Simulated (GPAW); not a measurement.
## K(110): dipole along the normal against field, fitted and tested on a withheld row

System: K(110), 7 K in the cell. Cell as run: a = 4.529, b = 4.529, c = 36.189 Å, angles 90.0, 90.0, 70.5°, 7 atoms. From the study “A 7-layer slab of K(110) in an electric field”.

Method: GPAW, PAW setups; slab in vacuum, relaxation; induced dipole against applied field (GPAW 26.7.0). Settings shared by all rows: cutoff 400 eV. The in-plane lattice was kept as typed, which isn't the functional's own and leaves some strain; spin-orbit coupling and temperature are left out.

Results; the value marked ? is withheld:

| field (V/Å) | dipole along the normal (e·Å) |
| --- | --- |
| -0.2 | -0.593 |
| -0.1 | -0.296 |
| -0.05 | -0.148 |
| 0 | 0.000 |
| 0.05 | ? |
| 0.1 | 0.296 |
| 0.2 | 0.593 |
| 0.3 | 0.891 |

What dipole along the normal should the row at field = 0.05 V/Å hold? Fit a suitable law to the other rows.

**Law.** In a weak field the induced dipole is proportional to the field, so the points should lie on a straight line whose intercept is the permanent dipole. In symbols, p = c0 + c1 F, with dipole along the normal in e·Å.

**Fit.** Least squares on 7 rows: the means are 0.0357143 for F and 0.106143 for the value; the sums about the means are Sxx = 0.183571 and Sxy = 0.544564. So c1 = Sxy/Sxx = 2.9665 and c0 = 0.106143 − c1 × 0.0357143 = 1.9650e-4.

| field (V/Å) | computed | fit | computed − fit |
| --- | --- | --- | --- |
| -0.2 | -0.593 | -0.5931 | 0.0001 |
| -0.1 | -0.296 | -0.2965 | 0.0005 |
| -0.05 | -0.148 | -0.1481 | 0.0001 |
| 0 | 0.000 | 0.0002 | -0.0002 |
| 0.1 | 0.296 | 0.2968 | -0.0008 |
| 0.2 | 0.593 | 0.5935 | -0.0005 |
| 0.3 | 0.891 | 0.8901 | 0.0009 |

The slope, 2.97 e Å²/V, is the response of the cell; times 14.40 eV Å it is a polarisability volume α of 42.7 Å³. Over the cell's area of 19.34 Å², 4πα/A = 27.8 Å, which in a slab model is d (1 − 1/ε).

**Prediction.** At field = 0.05 V/Å the law predicts 0.1485 e·Å. The computed value is 0.148 e·Å, within one unit of its last digit of the prediction. The row lies between fitted rows, so this is an interpolation. The miss is of the size of the rounding of the printed values.

Wall times in the study that this comes from, which may hold more runs than are used here (GPAW, whole script, PBE, K, 7 atoms, k-mesh 8×8, cutoff 400 eV): 8 runs, 5.8 to 16 min each, on 1 thread of Intel Xeon Platinum 8259CL at 2.50GHz (Skylake/Cascade Lake), shared host.

[Hosts, paths, dates, database ids (printed as entryN), source tags and the programs' standing remarks are cut or masked in the printed files.]
